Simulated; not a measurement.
# ZrPbO3 (model cell, started as cubic perovskite with Zr in the octahedra): a soft mode frozen in, part 3 of 3

Wanted: the energy along a soft mode of ZrPbO3 (model cell, started as cubic perovskite with Zr in the octahedra) and the structure at the end.

DFT LDA, scalar-relativistic, plane waves, PAW; PAW set soft_1.

So far. Step 5 (Energy along the mode, all amplitudes (two of the runs …): The lowest of the steps tried is at 0.45 Å, 38.4 meV/atom below the parent; the bottom of the well need not coincide with a step. Step 7 (The new phase in its own primitive cell): The largest force component left is 0.092 meV/Å and the pressure is -0.006 GPa, within the tolerances set. The cell now holds 13.59 Å³/atom. The relaxed cell has a = 5.720, c = 8.303 Å (conventional setting).

## (8) Modes of the new phase, k-mesh 8×8×8

A relaxed structure may still be a saddle point, so its zone-centre modes are computed. The response to a homogeneous field gives the Born charges and the dielectric tensor.

File input.yaml:

```yaml
crystal:
  lattice:
    - [-2.8601501843, 2.8601501843, 4.1517477486]
    - [2.8601501843, -2.8601501843, 4.1517477486]
    - [2.8601501843, 2.8601501843, -4.1517477486]
  atoms:
    - { symbol: Pb, position: [0.75, 0.25, 0.5] }
    - { symbol: Pb, position: [0.25, 0.75, 0.5] }
    - { symbol: Zr, position: [0.0, 0.0, 0.0] }
    - { symbol: Zr, position: [0.5, 0.5, 0.0] }
    - { symbol: O, position: [0.6919149184, 0.1919149184, 0.8838298368] }
    - { symbol: O, position: [0.3080850816, 0.8080850816, 0.1161701633] }
    - { symbol: O, position: [0.75, 0.75, 0.0] }
    - { symbol: O, position: [0.25, 0.25, 0.0] }
    - { symbol: O, position: [0.1919149184, 0.3080850816, 0.5] }
    - { symbol: O, position: [0.8080850816, 0.6919149184, 0.5] }
kpoints:
  mp_grid: { grid: [8, 8, 8] }
hamiltonian:
  xc: lda
  pseudopotentials: { kind: paw, paw: { folder: soft_1 }, xc_functional: pbe }
scf:
  occupations: { method: fixed }
output:
  eigenvalues: true
phonons:
  method: dfpt
  dielectric: true
  rigid_motions: translations
```

Launch:

```console
$ dft run input.yaml --threads 4 --pin off --max-ram 16384MiB --backend cpu --events-out ev --progress --plain --runs-dir out
```

Numbers of over 12 decimals in the logs are rounded to 6 here.

Output:

```text
[...]
Crystal: 10 atoms, lattice volume = 135.853 Å³
Basis set: ecut = 420 eV, 2677 PW (Γ), exchange–correlation on 80×80×80 points (8 copies of the dense FFT grid, shifted against one another)
Bands: 54, of which v1, the nominal top of the filled ones, is band 44 counted from 1 (43 counted from 0)
Symmetry: 16 space group operations
k-points: 260 of 512 (irreducible under 1 space group operation, time reversal used)
[...]
SCF iter   1: F=—  HF=-34707.295447 eV  |F-HF|=—  |Δ(HF+E_count)|=         —  Δρ=5.43e-2  dr2=6.58e0  ethr=3.10e-3  ⟨swp⟩=5.0  Hψ=44997  notcnv=0  defer=1863
[...]
SCF iter  11: F=-34704.960183 eV  HF=-34704.960183 eV  |F-HF|=4.37e-11  |Δ(HF+E_count)|=  8.73e-11  Δρ=2.48e-7  dr2=7.79e-11  ethr=1.00e-12  ⟨swp⟩=13.2  Hψ=103452  notcnv=0
SCF 1 converged in 11 iterations: F = -34704.960183 eV  dr2 = 7.79e-11
[...]
NSCF: frozen V_eff on 3 k-points
DFPT response loops at Γ: preconditioner auto → Resta (q_TF=auto, 2.538 Å⁻¹)  ε∞=5.5 (no band partly filled); β = 1.00, the filter's whole step (`scf.mixing.beta` (0.50) is not read by the response loops at its default; to damp them type it under 1.00, their step now; it binds the ground state too); Broyden in place of MSR1
── the response to a field inside a basis, on 8×8×8 k-points: an SCF that follows is theirs, and a resumed run solves both again ──
Bands: 45, of which v1, the nominal top of the filled ones, is band 44 counted from 1 (43 counted from 0)
k-points: 56 of 512
[...]
Eigensolver: Dense (56 Hₖ)
SCF iter   1: F=—  HF=-34704.727270 eV  |F-HF|=—  |Δ(HF+E_count)|=         —  Δρ=5.54e-4  dr2=1.07e-4  ethr=1.00e-1
[...]
SCF iter   5: F=-34704.727316 eV  HF=-34704.727316 eV  |F-HF|=7.43e-8  |Δ(HF+E_count)|=   4.05e-8  Δρ=9.19e-6  dr2=8.99e-8  ethr=1.53e-10
SCF 1 converged in 5 iterations: F = -34704.727316 eV  dr2 = 8.99e-8
[...]
SCF converged after 11 iterations
Free energy (F): -34704.960183 eV
[...]
Internal energy: -34704.960183 eV  (E = F + TS)
E sigma→0 (E₀):  -34704.960183 eV
Fermi energy:    10.564274 eV
[...]
--- Band table (eV; the first three rows and the last of 260) ---
  k-point 0: bands = [... 40 lower, 9.6291, 9.6705, 9.7416, 9.7416, 13.6719, 13.6719, 14.0468, 16.1471, ... 6 higher]
  k-point 1: bands = [... 40 lower, 9.5532, 9.6506, 9.7975, 9.8127, 13.6586, 13.9662, 14.3062, 15.7409, ... 6 higher]
  k-point 2: bands = [... 40 lower, 9.4770, 9.5226, 9.7390, 9.8513, 13.6299, 14.4092, 14.6013, 14.7871, ... 6 higher]
  k-point 259: bands = [... 40 lower, 9.1067, 9.5981, 9.5981, 10.5643, 14.0486, 14.3177, 14.6442, 14.6442, ... 6 higher]
--- Phonons (Γ-DFPT): 8 representative perturbations + reference, on 260 of 512 k-points (Σ response iterations 31) ---
  k mesh reduced under 1 symmetry operation, with k and −k counted as one. Each operation leaves every solved perturbation unchanged. A smaller set is not considered because the run solves the response to a homogeneous field
  ASR residual: 9.964e-5 → 0.000e0 eV/Å²; symmetrization residual: 6.024e-6 eV/Å²
  ASR residual per site (eV/Å²): 5.94e-5 5.94e-5 8.88e-5 8.88e-5 9.96e-5 9.96e-5 9.54e-5 9.54e-5 9.96e-5 9.96e-5
  Γ frequencies (cm⁻¹): -100.63 -100.63 -89.89 -62.08 -62.08 0.00 0.00 0.00 58.36 76.16 76.16 160.98 160.98 166.64 203.27 203.27 236.53 265.47 292.46 298.45 298.45 303.66 303.66 343.46 499.24 499.24 527.12 566.14 569.92 798.79
  ε∞ (high-frequency dielectric tensor):
        6.650695    -0.000000     0.000000
       -0.000000     6.650695    -0.000000
        0.000000    -0.000000     6.879337
  softest optical mode at Γ: -100.63 cm⁻¹; the repairs (sum rule, projections) moved no ω² at Γ by more than (2.25 cm⁻¹)²
  Born effective charges Z* (e; rows j = field, columns β = displacement):
    site 0:
         3.39624    0.00000   -0.00000
         0.00000    3.39624    0.00000
         0.00000   -0.00000    4.39003
    site 1:
         3.39624    0.00000    0.00000
         0.00000    3.39624    0.00000
         0.00000    0.00000    4.39003
    site 2:
         5.93363   -0.02235    0.00000
         0.02235    5.93363   -0.00000
         0.00000    0.00000    5.97368
    site 3:
         5.93363    0.02235    0.00000
        -0.02235    5.93363   -0.00000
         0.00000    0.00000    5.97368
    site 4:
        -3.43213    1.11503    0.00000
         1.11503   -3.43213   -0.00000
        -0.00000    0.00000   -2.75627
    site 5:
        -3.43213    1.11503   -0.00000
         1.11503   -3.43213   -0.00000
         0.00000   -0.00000   -2.75627
    site 6:
        -2.46561    0.00000    0.00000
         0.00000   -2.46561   -0.00000
         0.00000   -0.00000   -4.85117
    site 7:
        -2.46561    0.00000    0.00000
         0.00000   -2.46561   -0.00000
        -0.00000    0.00000   -4.85117
    site 8:
        -3.43213   -1.11503   -0.00000
        -1.11503   -3.43213    0.00000
         0.00000    0.00000   -2.75627
    site 9:
        -3.43213   -1.11503    0.00000
        -1.11503   -3.43213    0.00000
        -0.00000    0.00000   -2.75627
  Z* charge neutrality: 1.641e-2 e pre-enforcement
  solved inside a basis spanned on kpoints, on 8×8×8 k-points, its susceptibility summed on 12×12×14: ε∞ is read to err by 2.7e-2, Z* by 2.6e-2 e (field_mesh: kpoints solves on kpoints); Z* is corrected for what the basis lacks
  optical modes at Γ without the LO–TO term, one row a degenerate level:
      ω (cm⁻¹)  modes    IR ((D/Å)²/amu)
       -100.63      2             0.0000
        -89.89      1            55.4119
        -62.08      2            65.6074
         58.36      1             0.0000
         76.16      2             0.0000
        160.98      2            32.5285
        166.64      1            33.8250
[...]
optical modes at Γ + LO–TO along q̂ = [1.0000, 0.0000, 0.0000]:
      ω (cm⁻¹)  modes    IR ((D/Å)²/amu)
[...]
optical modes at Γ + LO–TO along q̂ = [0.0000, 1.0000, 0.0000]:
      ω (cm⁻¹)  modes    IR ((D/Å)²/amu)
[...]
optical modes at Γ + LO–TO along q̂ = [0.0000, 0.0000, 1.0000]:
      ω (cm⁻¹)  modes    IR ((D/Å)²/amu)
[...]
236.53      1             0.0000
        265.47      1             0.0000
        292.46      1             0.0000
        298.45      2            13.9148
        303.66      2             0.0000
        343.46      1             0.0000
        359.04      1            23.1925
        499.24      2            79.7900
        566.14      1             0.0000
        569.92      1             0.0000
        680.07      1           110.1413
        798.79      1             0.0000
```

It took 15 min on 4 threads of Arm Neoverse V1, shared host; peak memory 6.9 GiB.

This step gave:

```
sum-rule residual before enforcement                    : 9.96e-5 eV/Å²
miss of the charge sum rule                             : 0.01641 e
estimated error of the dielectric tensor                : 0.02694
estimated error of the Born charges                     : 0.02649 e
point group                                             : 4/mmm
highest optical mode at the zone centre (no LO-TO term) : 798.8 cm⁻¹
lowest optical zone-centre mode                         : -100.6 cm⁻¹
mean high-frequency dielectric constant                 : 6.727
largest Born charge (third of the trace)                : 5.947 e
top of the zone-centre spectrum with the field          : 798.8 cm⁻¹
```

Without the LO-TO term. Patterns of degenerate modes are one choice out of their space. Modes at Γ, with each element's share of the kinetic energy (negative means imaginary):

```csv
mode,frequency (cm⁻¹),symmetry,Pb %,Zr %,O %
1,-100.6,Eg,17,0,83
2,-100.6,Eg,17,0,83
3,-89.9,A2u,28,5,67
4,-62.1,Eu,27,7,65
5,-62.1,Eu,27,7,65
6,0.0,acoustic,60,26,14
7,0.0,acoustic,60,26,14
8,0.0,acoustic,60,26,14
9,58.4,B2g,99,0,1
10,76.2,Eg,81,0,19
11,76.2,Eg,81,0,19
12,161.0,Eu,12,53,34
13,161.0,Eu,12,53,34
14,166.6,A2u,12,65,23
15,203.3,Eu,0,19,80
16,203.3,Eu,0,19,80
17,236.5,B1u,0,0,100
18,265.5,A1g,0,0,100
19,292.5,A1u,0,100,0
20,298.4,Eu,0,90,9
21,298.4,Eu,0,90,9
22,303.7,Eg,1,0,99
23,303.7,Eg,1,0,99
24,343.5,B2g,1,0,99
25,499.2,Eu,0,4,96
26,499.2,Eu,0,4,96
27,527.1,A2u,0,4,96
28,566.1,B1g,0,0,100
29,569.9,A2g,0,0,100
30,798.8,A2g,0,0,100
```

Displacements in mode 2 (-100.6 cm⁻¹), the largest set to 1:
```
Pb1  0.12 -0.16  0.00
Pb2 -0.12  0.16  0.00
Zr3  0.00  0.00  0.00
Zr4  0.00  0.00  0.00
O5   0.00  0.00  0.12
O6   0.00  0.00 -0.12
O7  -0.77 -1.00  0.00
O8   0.77  1.00  0.00
O9   0.00  0.00 -0.95
O10  0.00  0.00  0.95
```

Displacements in mode 12 (161.0 cm⁻¹), the largest set to 1:
```
Pb1  0.01 -0.17  0.00
Pb2  0.01 -0.17  0.00
Zr3  0.10  0.52  0.00
Zr4 -0.15  0.51  0.00
O5   0.05  0.13  0.00
O6   0.05  0.13  0.00
O7   0.05 -1.00  0.00
O8   0.05 -1.00  0.00
O9  -0.06  0.14  0.00
O10 -0.06  0.14  0.00
```

Optical modes at the zone centre, without and with the macroscopic field of the longitudinal modes; each column is sorted by frequency, so a row need not hold one and the same mode. Modes with and without the field, by row:

```csv
rank among optical modes,no field (cm⁻¹),"q along (1, 0, 0) (cm⁻¹)","q along (0, 0, 1) (cm⁻¹)"
1,-100.6,-100.6,-100.6
2,-100.6,-100.6,-100.6
3,-89.9,-89.9,-62.1
4,-62.1,-62.1,-62.1
5,-62.1,58.4,58.4
6,58.4,76.2,76.2
7,76.2,76.2,76.2
8,76.2,102.4,109.7
9,161,161,161
10,161,166.6,161
11,166.6,183.5,203.3
12,203.3,203.3,203.3
13,203.3,236.5,236.5
14,236.5,265.5,265.5
15,265.5,276.8,292.5
16,292.5,292.5,298.4
17,298.4,298.4,298.4
18,298.4,303.7,303.7
19,303.7,303.7,303.7
20,303.7,343.5,343.5
21,343.5,361.2,359
22,499.2,499.2,499.2
23,499.2,527.1,499.2
24,527.1,566.1,566.1
25,566.1,569.9,569.9
26,569.9,646,680.1
27,798.8,798.8,798.8
```

Born charge (rows field, columns displacement) (e), principal values of the symmetric part by kind of site:

```csv
atom,atoms with these values,low,middle,high,mean
Pb1,2,3.40,3.40,4.39,3.73
Zr3,2,5.93,5.93,5.97,5.95
O5,4,-4.55,-2.76,-2.32,-3.21
O7,2,-4.85,-2.47,-2.47,-3.26
```

In full for Zr3:

```
 5.93 -0.02  0.00
 0.02  5.93  0.00
 0.00  0.00  5.97
```

High-frequency dielectric tensor:

```
6.65 0.00 0.00
0.00 6.65 0.00
0.00 0.00 6.88
```

Transverse modes; imaginary modes are left out. Infrared lines, with heights relative to the strongest:

```csv
position (cm⁻¹),label,relative intensity
58,B2g,0.0
76,Eg,0.0
161,Eu,41
167,A2u,42
203,Eu,43
236,B1u,0.0
266,A1g,0.0
292,A1u,0.0
298,Eu,17
304,Eg,0.0
344,B2g,0.0
499,Eu,100
527,A2u,56
566,B1g,0.0
570,A2g,0.0
799,A2g,0.0
```

Before it was imposed, the acoustic sum rule was missed by 1.0e-4 eV/Å² and the charge sum rule by 0.016 e. Small misses are needed for a sound result but don't prove that mesh and cutoff are converged. The lowest optical mode is imaginary, 100.6i cm⁻¹, so the energy falls along it.

## (9) Outcome

| Item | Value |
| --- | --- |
| unstable mode of the parent | q = (-0.5, -0.5, -0.5), 193i cm⁻¹ |
| depth at the lowest point sampled | 38.4 meV/atom |
| largest atomic shift at that point | 0.45 Å |
| space group reached (within 0.01 Å) | I4/mcm |
| energy gained over the parent (first relaxation, on the mesh of the frozen mode) | 44.5 meV/atom |
| volume per atom, phase reached | 13.6 Å³ |
| gap on the k-mesh, phase reached | 2.01 eV |
| lowest optical zone-centre mode, phase reached | -101 cm⁻¹ |
| highest optical mode at the zone centre (no LO-TO term), phase reached | 799 cm⁻¹ |

**Reading.** Along this mode the structure falls into I4/mcm, 44.5 meV/atom below the parent. At the parent's cell the well is 38.40 meV/atom deep on the steps tried, with its lowest point at a shift of 0.45 Å. Relaxing atoms and cell changes the gain by +6.10 meV/atom against the lowest step (energies at zero smearing). The new phase still has an imaginary mode at the zone centre of its cell, so it is a saddle point on the way to a lower structure. Of the 4 patterns followed to their end from this parent, this one ends 9.81 meV/atom above the lowest, Imma. Each path keeps the symmetry of its pattern, so a lower phase may lie along a pattern not tried. Spin-orbit coupling is left out, which can matter for the heavy elements here. The PAW files were made for PBE and serve the other functionals too. The starting cell was built on a prototype and not taken from a measurement, so the phase need not exist.

[Logs are printed without paths, hosts, clocks, repeated set-up lines and the standing remarks that a program may print on its own settings, such as how far it seeks lower states.]

[Hosts, paths, dates, database ids (printed as entryN), source tags and the programs' standing remarks are cut or masked in the printed files.]
